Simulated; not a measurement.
**1 ML Co on Mo(001), 1 substrate layers: parallel and opposed starts**

A self-consistent run ends on one state, which hangs on the start. Several orders of 1 ML Co on Mo(001), 1 substrate layers are therefore started and their energies compared.

Main program and level: unnamed code; LDA; plane-wave spin-polarised DFT, collinear, PAW, relaxation of atoms; PAW set soft_1.

## Step 1: The structure

The cell holds 2 atoms: 1 Mo and 1 Co. Its edges and angles: a = 3.147 Å, b = 3.147 Å, c = 15.369 Å, α = 90.0°, β = 90.0°, γ = 90.0°. pseudomorphic film on the measured substrate lattice, hard-sphere layer spacings, unrelaxed, 14 A of vacuum. Vacuum lies along c.

## Step 2: Coarse relaxation

The atoms that the input leaves free are moved downhill until their forces fall under the threshold; the cell stays fixed.

input.yaml reads:

```yaml
crystal:
  lattice:
    - [3.14683, 0.0, 0.0]
    - [0.0, 3.14683, 0.0]
    - [0.0, 0.0, 15.369124]
  atoms:
    - { symbol: Mo, position: [0.0, 0.0, 0.455459] }
    - { symbol: Co, position: [0.5, 0.5, 0.544541], spin: 2.0 }
magnetization:
  spin_polarized: true
kpoints:
  mp_grid: { grid: [8, 8, 1] }
hamiltonian:
  xc: lda
  pseudopotentials: { kind: paw, paw: { folder: soft_1 }, xc_functional: pbe }
scf:
  occupations: { method: fermi_dirac, width: 0.1 }
  lower_state_search: "off"
relax:
  adjacent_minimum: "off"
  f_tol: 0.05
  max_steps: 40
```

Run with:

```console
> dft run input.yaml --threads 4 --pin off --max-ram 8192MiB --backend cpu --events-out ev --progress --plain --runs-dir out
```

Numbers of over 12 decimals in the logs are rounded to 6 here.

Output:

```text
Engine: dft, x86_64-unknown-linux-gnu
Pseudopotentials: kind: paw
Pseudopotential: Mo, paw, valence charge 14, recommended cutoff 420 eV (normal), soft_1/Mo.paw
Pseudopotential: Co, paw, valence charge 17, recommended cutoff 420 eV (normal), soft_1/Co.paw
Functional definition: SPW92
  exchange = slater_x
  correlation = pw_c
Crystal: 2 atoms, lattice volume = 152.193 Å³
Basis set: ecut = 420 eV, 2987 PW (Γ)
Bands: 21, of which v1, the nominal top of the filled ones, is band 16 counted from 1 (15 counted from 0)
Symmetry: 8 space group operations
Space group: P4mm (ITA 99), of the structure as read, at distance tolerance 5.3e-5 Å
Magnetic group: BNS 99.163 (UNI 823), of the structure as read, at distance tolerance 5.3e-5 Å
k-points: 15 of 64
Non-local potential: Mo, projectors of the file, l = 0: 3, l = 1: 2, l = 2: 2, l = 3: 1
Non-local potential: Co, projectors of the file, l = 0: 3, l = 1: 2, l = 2: 3, l = 3: 1
PAW form: soft (Blöchl's): semilocal exchange-correlation on the pseudo side does not see the compensation charge
PAW frozen core: Mo, regenerated for the run's functional, and the local potential with it (the file was generated under x = pbe(κ = 0.804, μ = 0.219515), c = pbe(β = 0.066725))
PAW frozen core: Co, regenerated for the run's functional, and the local potential with it (the file was generated under x = pbe(κ = 0.804, μ = 0.219515), c = pbe(β = 0.066725))
PAW one-centre angular grid: Mo, 590 points (default); XC on 64 Gauss nodes
PAW one-centre angular grid: Co, 590 points (default); XC on 64 Gauss nodes
Initial density: superposition of atomic densities (neutral atoms: chi_scale 0, normalization atom)
Starting moments: Σ|m| = 2 μB on 1 of 2 sites
Initial wavefunctions: pseudopotential atomic-orbital guess
Functional: x = slater, c = lda
SCF iter   1: F=—  HF=-9906.252381 eV  |F-HF|=—  |Δ(HF+E_count)|=         —  Δρ=1.41e-1 (↑4.22e-2 ↓1.41e-1)  dr2=7.99e1  dr2_m=4.40e0  M=0.526 μB ∫|m|=0.552 μB  β_m=0.30  ethr=3.10e-3  ⟨swp⟩=7.1  Hψ=3218  notcnv=0
preconditioner: auto → LDOS  [metal: Δε(μ)=0.052 eV  Ē_g=5.521 eV  σ=0.100 eV  W_gap=0.13  n_scr=22 (ndim 8)  ℏωp=11.7 eV  f_vac=0.645  D(μ)=2.81/eV (n_scr^D=8)]
spin=Collinear: LDOS preconditioning applied to the charge; magnetization (m = ρ↑ − ρ↓) channel mixes plain (no charge-response kernel on spin).
SCF iter   2: F=—  HF=-9902.650906 eV  |F-HF|=—  |Δ(HF+E_count)|=    3.60e0  Δρ=8.60e-2 (↑3.19e-2 ↓8.60e-2)  dr2=3.92e1  dr2_m=1.31e0  M=0.790 μB ∫|m|=0.812 μB  β_m=0.30  ethr=3.10e-3  ⟨swp⟩=3.0  Hψ=1325  notcnv=0
SCF iter   3: F=—  HF=-9901.368630 eV  |F-HF|=—  |Δ(HF+E_count)|=    1.28e0  Δρ=7.68e-2 (↑3.56e-2 ↓7.68e-2)  dr2=2.58e1  dr2_m=7.22e-1  M=1.764 μB ∫|m|=1.952 μB  β_m=1.00  ethr=3.10e-3  ⟨swp⟩=3.5  Hψ=1470  notcnv=0
SCF iter   4: F=—  HF=-9900.966392 eV  |F-HF|=—  |Δ(HF+E_count)|=   4.02e-1  Δρ=6.07e-2 (↑1.14e-2 ↓6.07e-2)  dr2=1.11e1  dr2_m=1.09e0  M=1.201 μB ∫|m|=1.264 μB  β_m=0.30  ethr=3.10e-3  ⟨swp⟩=3.0  Hψ=1328  notcnv=0
SCF iter   5: F=—  HF=-9900.650316 eV  |F-HF|=—  |Δ(HF+E_count)|=   3.16e-1  Δρ=6.48e-3 (↑6.48e-3 ↓3.61e-3)  dr2=1.75e-1  dr2_m=9.00e-3  M=1.588 μB ∫|m|=1.690 μB  β_m=0.30  ethr=3.10e-3  ⟨swp⟩=2.1  Hψ=1031  notcnv=0
SCF iter   6: F=—  HF=-9900.712526 eV  |F-HF|=—  |Δ(HF+E_count)|=   6.22e-2  Δρ=6.04e-3 (↑4.96e-3 ↓6.04e-3)  dr2=3.29e-1  dr2_m=4.24e-3  M=1.666 μB ∫|m|=1.768 μB  β_m=1.00  ethr=5.64e-4  ⟨swp⟩=2.0  Hψ=831  notcnv=0
SCF iter   7: F=—  HF=-9900.726338 eV  |F-HF|=—  |Δ(HF+E_count)|=   1.38e-2  Δρ=3.66e-3 (↑3.49e-3 ↓3.66e-3)  dr2=1.12e-1  dr2_m=1.57e-3  M=1.747 μB ∫|m|=1.836 μB  β_m=1.00  ethr=5.64e-4  ⟨swp⟩=1.3  Hψ=639  notcnv=0
SCF iter   8: F=—  HF=-9900.736283 eV  |F-HF|=—  |Δ(HF+E_count)|=   9.95e-3  Δρ=1.47e-3 (↑1.47e-3 ↓9.00e-4)  dr2=4.65e-3  dr2_m=1.33e-3  M=1.804 μB ∫|m|=1.881 μB  β_m=0.30  ethr=3.61e-4  ⟨swp⟩=1.4  Hψ=642  notcnv=0
[...]
SCF iter  17: F=—  HF=-9900.757043 eV  |F-HF|=—  |Δ(HF+E_count)|=   6.67e-4  Δρ=4.87e-4 (↑3.36e-4 ↓4.87e-4)  dr2=2.17e-4  dr2_m=2.18e-4  M=2.075 μB ∫|m|=2.135 μB  β_m=0.82  ethr=4.25e-8  ⟨swp⟩=2.6  Hψ=1212  notcnv=0
SCF iter  18: F=—  HF=-9900.757216 eV  |F-HF|=—  |Δ(HF+E_count)|=   1.73e-4  Δρ=3.04e-4 (↑1.81e-4 ↓3.04e-4)  dr2=2.30e-4  dr2_m=1.43e-5  M=2.100 μB ∫|m|=2.160 μB  β_m=0.73  ethr=4.25e-8  ⟨swp⟩=2.5  Hψ=1242  notcnv=0
SCF iter  19: F=—  HF=-9900.757200 eV  |F-HF|=—  |Δ(HF+E_count)|=   1.58e-5  Δρ=1.73e-4 (↑6.36e-5 ↓1.73e-4)  dr2=4.19e-5  dr2_m=1.32e-5  M=2.103 μB ∫|m|=2.162 μB  β_m=0.87  ethr=4.25e-8  ⟨swp⟩=3.0  Hψ=2280  notcnv=0
SCF iter  20: F=—  HF=-9900.757212 eV  |F-HF|=—  |Δ(HF+E_count)|=   1.17e-5  Δρ=1.42e-4 (↑5.34e-5 ↓1.42e-4)  dr2=3.38e-5  dr2_m=8.48e-6  M=2.104 μB ∫|m|=2.164 μB  β_m=0.93  ethr=4.25e-8  ⟨swp⟩=3.0  Hψ=1497  notcnv=0
SCF iter  21: F=—  HF=-9900.757220 eV  |F-HF|=—  |Δ(HF+E_count)|=   8.33e-6  Δρ=1.33e-4 (↑5.54e-5 ↓1.33e-4)  dr2=3.68e-5  dr2_m=3.81e-6  M=2.108 μB ∫|m|=2.167 μB  β_m=0.84  ethr=4.25e-8  ⟨swp⟩=3.0  Hψ=1644  notcnv=0
iter 22 did not close the SCF: its close was put off for the exchange–correlation potential of the local minority spin (scf_convergence_deferred on its scf_iter line)
SCF iter  22: F=-9900.757218 eV  HF=-9900.757221 eV  |F-HF|=2.43e-6  |Δ(HF+E_count)|=   4.95e-7  Δρ=3.06e-5 (↑1.97e-5 ↓3.06e-5)  dr2=3.10e-6  dr2_m=8.88e-8  M=2.113 μB ∫|m|=2.171 μB  β_m=0.69  ethr=4.25e-8  ⟨swp⟩=3.3  Hψ=1581  notcnv=0
iter 23 did not close the SCF: its close was put off for an unfilled level that stood over its bar (scf_convergence_deferred on its scf_iter line)
SCF iter  23: F=-9900.757221 eV  HF=-9900.757221 eV  |F-HF|=9.88e-8  |Δ(HF+E_count)|=   1.32e-7  Δρ=4.62e-6 (↑4.62e-6 ↓4.57e-6)  dr2=8.63e-8  dr2_m=4.82e-9  M=2.114 μB ∫|m|=2.172 μB  β_m=0.65  ethr=1.00e-8  ⟨swp⟩=1.9  Hψ=1520  notcnv=0
SCF iter  24: F=-9900.757221 eV  HF=-9900.757221 eV  |F-HF|=1.34e-9  |Δ(HF+E_count)|=   1.79e-7  Δρ=8.02e-7 (↑7.67e-7 ↓8.02e-7)  dr2=2.50e-9  dr2_m=1.70e-10  M=2.114 μB ∫|m|=2.172 μB  ethr=2.78e-10  ⟨swp⟩=1.0  Hψ=1594  notcnv=0
SCF 1 converged in 24 iterations: F = -9900.757221 eV  dr2 = 2.50e-9
[...]
relax step   1: F+E_penalty+E_count = -9900.75722119 eV  Δ(F+E_penalty+E_count) = +0.000e0 eV  max|allowed force component| = 2.399e0 eV/Å  Δτ_max = 0.0000 Å  (24 SCF iters, dr2 threshold 6.25e-5 eV, accepted)
[...]
relax step   2: F+E_penalty+E_count = -9901.40441085 eV  Δ(F+E_penalty+E_count) = -6.472e-1 eV  max|allowed force component| = 4.166e-1 eV/Å  Δτ_max = 0.1950 Å  (15 SCF iters, dr2 threshold 1.00e-4 eV, accepted)
[...]
relax step   4: F+E_penalty+E_count = -9901.41564434 eV  Δ(F+E_penalty+E_count) = -3.663e-4 eV  max|allowed force component| = 6.787e-3 eV/Å  Δτ_max = 0.0047 Å  (16 SCF iters, accepted)
SCF converged after 16 iterations
Magnetization: 0.0000 μB (15.5000 up, 15.5000 down)
Absolute magnetization: 0.0000 μB (∫|ρ↑−ρ↓|, with the PAW one-centre terms)
Spin contamination: 0.0000 ħ² per cell (⟨S²⟩ above its minimum at these occupations)
Per-site moments (μB) at R_I (Å): [(5.160858478091749e-6, 0.993708), (8.538686077481687e-6, 0.993708)]
Free energy (F): -9901.415644 eV
Harris-Foulkes:  -9901.415644 eV  (|F-HF|=2.91e-11)
Internal energy: -9901.270919 eV  (E = F + TS)
E sigma→0 (E₀):  -9901.343282 eV
Entropy (-TS):   -0.144725 eV (-72.362 meV/atom)
Fermi energy:    -0.456523 eV
--- Per-component energies (eV) ---
  E_band       = -912.120931
  E_kinetic    = 709.626303
  E_local      = -20642.598798  (includes V_loc(G=0)·N_el)
  E_nonlocal   = 595.357920
  E_hartree    = 9738.338705
  E_xc         = -261.653768
  E_vxc        = -330.966874  (∫ρ·V_xc dr)
  E_paw        = -4609.040370  (= ΣΔE_a)
  E_vpaw       = -720.216602  (= ΣTr[D̂ρ^β])
  E_aug_tail   = -0.000006  (compensation charges beyond the density's cutoff)
  E_ewald      = 4567.808028
  E_core_change = 0.891067  (= ΣΔE_core)
  E_smearing   = -0.144725  (= −TS)
  E_closure    = 0.000000  (closes the sum)
  Σ components = -9901.415644   (vs F -9901.415644, Δ=0.00e0)
--- Forces (eV/Å), atoms counted from 1 ---
  atom   1  Mo    -0.00000000     0.00000000    -0.00676923
  atom   2  Co     0.00000000    -0.00000000     0.00680394
  max |Σ_I F_I| component: 3.47e-5 eV/Å
--- Relaxed structure (4 steps of the walk, 4 accepted, 0 SCFs on fresh bases) ---
  F+E_penalty+E_count = -9901.41564434 eV   max|allowed force component| = 6.787e-3 eV/Å
  atoms:
    - { symbol: Mo, position: [1.3771309436733945e-17, 0, 0.469972] }
    - { symbol: Co, position: [0.500000, 0.500000, 0.530028] }
```

Wall time 19 s (4 threads of Intel Xeon Platinum 8488C (Sapphire Rapids), shared host); peak memory 0.48 GiB.

The steps of the relaxation:

```
step  energy less that of the first step (eV)  largest force component (eV/Å)
   1                                   0.0000                          2.3989
   2                                  -0.6472                          0.4166
   3                                  -0.6581                          0.0711
   4                                  -0.6584                          0.0068
```

The run keeps the 8 symmetry operations that it works with, so distortions that break them were not tested.

The atoms that moved most (Å):

```
atom     dx     dy      dz  length
 Mo1  0.000  0.000   0.223   0.223
 Co2  0.000  0.000  -0.223   0.223
```

Final coordinates:

```xyz
2
Lattice="3.1468 0.0000 0.0000 0.0000 3.1468 0.0000 0.0000 0.0000 15.3691" Properties=species:S:1:pos:R:3
Mo    0.0000    0.0000    7.2231
Co    1.5734    1.5734    8.1461
```

The relaxation ends 329 meV an atom lower, with a largest force component of 0.0068 eV/Å.

## Step 3: Relaxing the structure

Starting from the last geometry, the atoms are relaxed further.

input.yaml, the sections that differ from step 2:

```yaml
crystal:
  lattice:
    - [3.14683, 0.0, 0.0]
    - [0.0, 3.14683, 0.0]
    - [0.0, 0.0, 15.369124]
  atoms:
    - { symbol: Mo, position: [0.0, 0.0, 0.4699718] }
    - { symbol: Co, position: [0.5, 0.5, 0.5300282], spin: 2.0 }
kpoints:
  mp_grid: { grid: [10, 10, 1] }
relax:
  adjacent_minimum: "off"
  f_tol: 0.01
  max_steps: 60
# magnetization, hamiltonian, scf: as in step 2
```

Output:

```text
[...]
Crystal: 2 atoms, lattice volume = 152.193 Å³
Basis set: ecut = 420 eV, 2987 PW (Γ)
Bands: 21, of which v1, the nominal top of the filled ones, is band 16 counted from 1 (15 counted from 0)
Symmetry: 8 space group operations
[...]
k-points: 21 of 100
[...]
Starting moments: Σ|m| = 2 μB on 1 of 2 sites
[...]
SCF iter   1: F=—  HF=-9906.354488 eV  |F-HF|=—  |Δ(HF+E_count)|=         —  Δρ=1.27e-1 (↑3.69e-2 ↓1.27e-1)  dr2=5.56e1  dr2_m=3.75e0  M=0.723 μB ∫|m|=0.745 μB  β_m=0.30  ethr=3.10e-3  ⟨swp⟩=7.5  Hψ=4737  notcnv=0
[...]
SCF iter  14: F=—  HF=-9901.406482 eV  |F-HF|=—  |Δ(HF+E_count)|=   1.46e-3  Δρ=3.60e-3 (↑3.60e-3 ↓3.41e-3)  dr2=1.11e-4  dr2_m=1.71e-2  M=0.605 μB ∫|m|=0.642 μB  β_m=0.30  ethr=7.57e-9  ⟨swp⟩=3.4  Hψ=2068  notcnv=0
[...]
spin-set hold released at iteration 14 (site moments contracting): the magnetisation degrees of freedom join the quasi-Newton model from the next iteration; the mixer history was flushed
SCF iter  15: F=—  HF=-9901.407691 eV  |F-HF|=—  |Δ(HF+E_count)|=   1.21e-3  Δρ=3.30e-3 (↑3.21e-3 ↓3.30e-3)  dr2=1.71e-5  dr2_m=1.48e-2  M=0.589 μB ∫|m|=0.622 μB  β_m=0.21  ethr=7.57e-9  ⟨swp⟩=3.0  Hψ=1928  notcnv=0
[...]
SCF iter  29: F=-9901.416626 eV  HF=-9901.416626 eV  |F-HF|=1.15e-9  |Δ(HF+E_count)|=   5.56e-9  Δρ=6.08e-7 (↑6.08e-7 ↓5.02e-7)  dr2=1.65e-9  dr2_m=1.10e-10  M=0.000 μB ∫|m|=0.000 μB  ethr=2.01e-10  ⟨swp⟩=1.2  Hψ=2314  notcnv=0
[...]
SCF 1 converged in 29 iterations: F = -9901.416626 eV  dr2 = 1.65e-9
[...]
relax step   1: F+E_penalty+E_count = -9901.41662622 eV  Δ(F+E_penalty+E_count) = +0.000e0 eV  max|allowed force component| = 1.916e-2 eV/Å  Δτ_max = 0.0000 Å  (29 SCF iters, dr2 threshold 2.50e-6 eV, accepted)
[...]
SCF 2 converged in 12 iterations: F = -9901.416652 eV  dr2 = 1.61e-10
relax step   2: F+E_penalty+E_count = -9901.41665170 eV  Δ(F+E_penalty+E_count) = -2.548e-5 eV  max|allowed force component| = 2.188e-3 eV/Å  Δτ_max = 0.0012 Å  (12 SCF iters, accepted)
SCF converged after 12 iterations
Magnetization: 0.0002 μB (15.5001 up, 15.4999 down)
Absolute magnetization: 0.0002 μB (∫|ρ↑−ρ↓|, with the PAW one-centre terms)
[...]
Per-site moments (μB) at R_I (Å): [(4.4737918152512714e-5, 0.994085), (0.000105462, 0.994085)]
Free energy (F): -9901.416652 eV
[...]
Internal energy: -9901.275108 eV  (E = F + TS)
E sigma→0 (E₀):  -9901.345880 eV
Entropy (-TS):   -0.141544 eV (-70.772 meV/atom)
Fermi energy:    -0.459073 eV
[...]
--- Forces (eV/Å), atoms counted from 1 ---
  atom   1  Mo    -0.00000000     0.00000000    -0.00216604
  atom   2  Co     0.00000000    -0.00000000     0.00220997
  max |Σ_I F_I| component: 4.39e-5 eV/Å
--- Relaxed structure (2 steps of the walk, 2 accepted, 0 SCFs on fresh bases) ---
  F+E_penalty+E_count = -9901.41665170 eV   max|allowed force component| = 2.188e-3 eV/Å
  atoms:
    - { symbol: Mo, position: [0, 0, 0.469894] }
    - { symbol: Co, position: [0.500000, 0.500000, 0.530106] }
```

The job ended after 15 s (4 threads; peak memory 0.5 GiB; 53 s of CPU time).

Hardly anything moved in the relaxation; the energy changed by under 0.2 meV an atom.

## Step 4: Start 1: ferro +

A self-consistent run from these starting moments shows which magnetic state they lead to.

All moments start parallel, the simplest order.

input.yaml, the sections that differ from step 3:

```yaml
crystal:
  lattice:
    - [3.14683, 0.0, 0.0]
    - [0.0, 3.14683, 0.0]
    - [0.0, 0.0, 15.369124]
  atoms:
    - { symbol: Mo, position: [0.0, 0.0, 0.46989419] }
    - { symbol: Co, position: [0.5, 0.5, 0.53010581], spin: 2.0 }
checkpoint:
  write: ground.run
  compress: false
  write_wavefunctions: false
  write_every: 100000
# magnetization, kpoints, hamiltonian, scf: as in step 3
# relax: removed
```

Output:

```text
[...]
Crystal: 2 atoms, lattice volume = 152.193 Å³
Basis set: ecut = 420 eV, 2987 PW (Γ)
Bands: 21, of which v1, the nominal top of the filled ones, is band 16 counted from 1 (15 counted from 0)
Symmetry: 8 space group operations
[...]
k-points: 21 of 100
[...]
Starting moments: Σ|m| = 2 μB on 1 of 2 sites
[...]
SCF iter   1: F=—  HF=-9906.356883 eV  |F-HF|=—  |Δ(HF+E_count)|=         —  Δρ=1.27e-1 (↑3.69e-2 ↓1.27e-1)  dr2=5.57e1  dr2_m=3.76e0  M=0.722 μB ∫|m|=0.745 μB  β_m=0.30  ethr=3.10e-3  ⟨swp⟩=7.5  Hψ=4736  notcnv=0
[...]
SCF iter  30: F=-9901.416652 eV  HF=-9901.416652 eV  |F-HF|=2.89e-10  |Δ(HF+E_count)|=  7.99e-10  Δρ=3.17e-7 (↑2.69e-7 ↓3.17e-7)  dr2=3.99e-10  dr2_m=7.66e-12  M=0.000 μB ∫|m|=0.000 μB  ethr=2.17e-12  ⟨swp⟩=1.1  Hψ=2924  notcnv=0
[...]
SCF 1 converged in 30 iterations: F = -9901.416652 eV  dr2 = 3.99e-10
[...]
SCF converged after 30 iterations
Magnetization: 0.0001 μB (15.5001 up, 15.4999 down)
Absolute magnetization: 0.0001 μB (∫|ρ↑−ρ↓|, with the PAW one-centre terms)
[...]
Per-site moments (μB) at R_I (Å): [(2.3995977410698032e-5, 0.994085), (5.792085001743796e-5, 0.994085)]
Free energy (F): -9901.416652 eV
[...]
Internal energy: -9901.275108 eV  (E = F + TS)
E sigma→0 (E₀):  -9901.345880 eV
Entropy (-TS):   -0.141544 eV (-70.772 meV/atom)
Fermi energy:    -0.459083 eV
[...]
```

Elapsed: 9.8 s, on 4 threads; peak memory 0.48 GiB.

Site moment by atom:

```
atom  site moment (μB)
 Mo1            0.0000
 Co2            0.0001
```

The run ends non-magnetic by the rule used here (no moment over 0.15 μB; the largest is 0.000).

(Part 1 of 2 ends here.)

[Logs and program files are shortened in this print: banners, set-up blocks, solver, clock and traceback lines can be left out without a mark of their own.]

[Logs are printed without paths, hosts, clocks, repeated set-up lines and the standing remarks that a program may print on its own settings, such as how far it seeks lower states.]

[Hosts, paths, dates, database ids (printed as entryN), source tags and the programs' standing remarks are cut or masked in the printed files.]

[Where a cell is said to come from a database of computed structures, the database is the Materials Project.]
